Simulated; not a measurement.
Entries from a set of simulations; values are calculated unless marked as measured.

```
1T-VSe2 monolayer in a perpendicular field
1.0
     3.40073    0.00000    0.00000
    -1.70036    2.94512    0.00000
     0.00000    0.00000   21.07581
Se V
2 1
Direct
  0.66667 0.33333 0.42703
  0.33333 0.66667 0.57297
  0.00000 0.00000 0.50000
# method: plane-wave DFT, r2SCAN-D4, built-in PAW (and 2 further levels or steps)
# program: unnamed code
# settings of one run: cutoff 500 eV, 18×18×1 k-mesh, smearing width 0.05 eV, collinear spin, 1 layers, stack 1T-VSe2 monolayer, PAW set soft 2, starting moments -0.13 1.25 -0.13 μB
# cost: 11 runs, 7.7 min in all on 4 threads of Intel Xeon Platinum 8488C (Sapphire Rapids), shared host (the runs of this entry)
# notes: The run is spin-polarised, with a total moment of 1.08 μB a cell (absolute 1.83). The program’s warnings: stability check not made and xc potential rough in thin density. Spin-orbit coupling is left out.
# gap without field: none
# work function, upper face: 5.32 eV
# equivalent conductor thickness, atoms held: 5.25 Å
# equivalent conductor thickness, atoms relaxed: 5.25 Å
```

[Logs are printed without paths, hosts, clocks, repeated set-up lines and the standing remarks that a program may print on its own settings, such as how far it seeks lower states.]

[Hosts, paths, dates, database ids (printed as entryN), source tags and the programs' standing remarks are cut or masked in the printed files.]

[Maps of the electrostatic potential energy from the program leave out the sawtooth potential of an applied field or a dipole correction, so their vacuum need not be flat; planar profiles and work functions include it.]
